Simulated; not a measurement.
Records of electronic-structure calculations.

```
NbSi2P4 monolayer in a perpendicular field
1.0
     3.48213    0.00000    0.00000
    -1.74107    3.01561    0.00000
     0.00000    0.00000   27.48351
P Si Nb
4 2 1
Direct
  0.00000 0.00000 0.32747
  0.33333 0.66667 0.44574
  0.33333 0.66667 0.55426
  0.00000 0.00000 0.67253
  0.33333 0.66667 0.36439
  0.33333 0.66667 0.63561
  0.00000 0.00000 0.50000
# method: plane-wave DFT, PBE-D3(BJ), built-in PAW (and 1 further level or step)
# program: unnamed code
# settings of one run: cutoff 420 eV, 18×18×1 k-mesh, smearing width 0.02585 eV, 1 layers, stack NbSi2P4 monolayer
# cost: 4 runs, 10 min in all on 2 threads of Arm Neoverse N1, shared host (the runs of this entry)
# notes: The program’s warnings: xc potential rough in thin density. The first relaxation ran with spin and lost its moment, and the later runs have none; other magnetic states were not tried. Spin-orbit coupling is left out. The outer anions sit over the metal atoms, one of several polytypes of such layers and not the lowest for every compound.
# gap without field: none
# work function, upper face: 5.48 eV
# equivalent conductor thickness, atoms held: 11.5 Å
```

[Logs are printed without paths, hosts, clocks, repeated set-up lines and the standing remarks that a program may print on its own settings, such as how far it seeks lower states.]

[Hosts, paths, dates, database ids (printed as entryN), source tags and the programs' standing remarks are cut or masked in the printed files.]

[Maps of the electrostatic potential energy from the program leave out the sawtooth potential of an applied field or a dipole correction, so their vacuum need not be flat; planar profiles and work functions include it.]
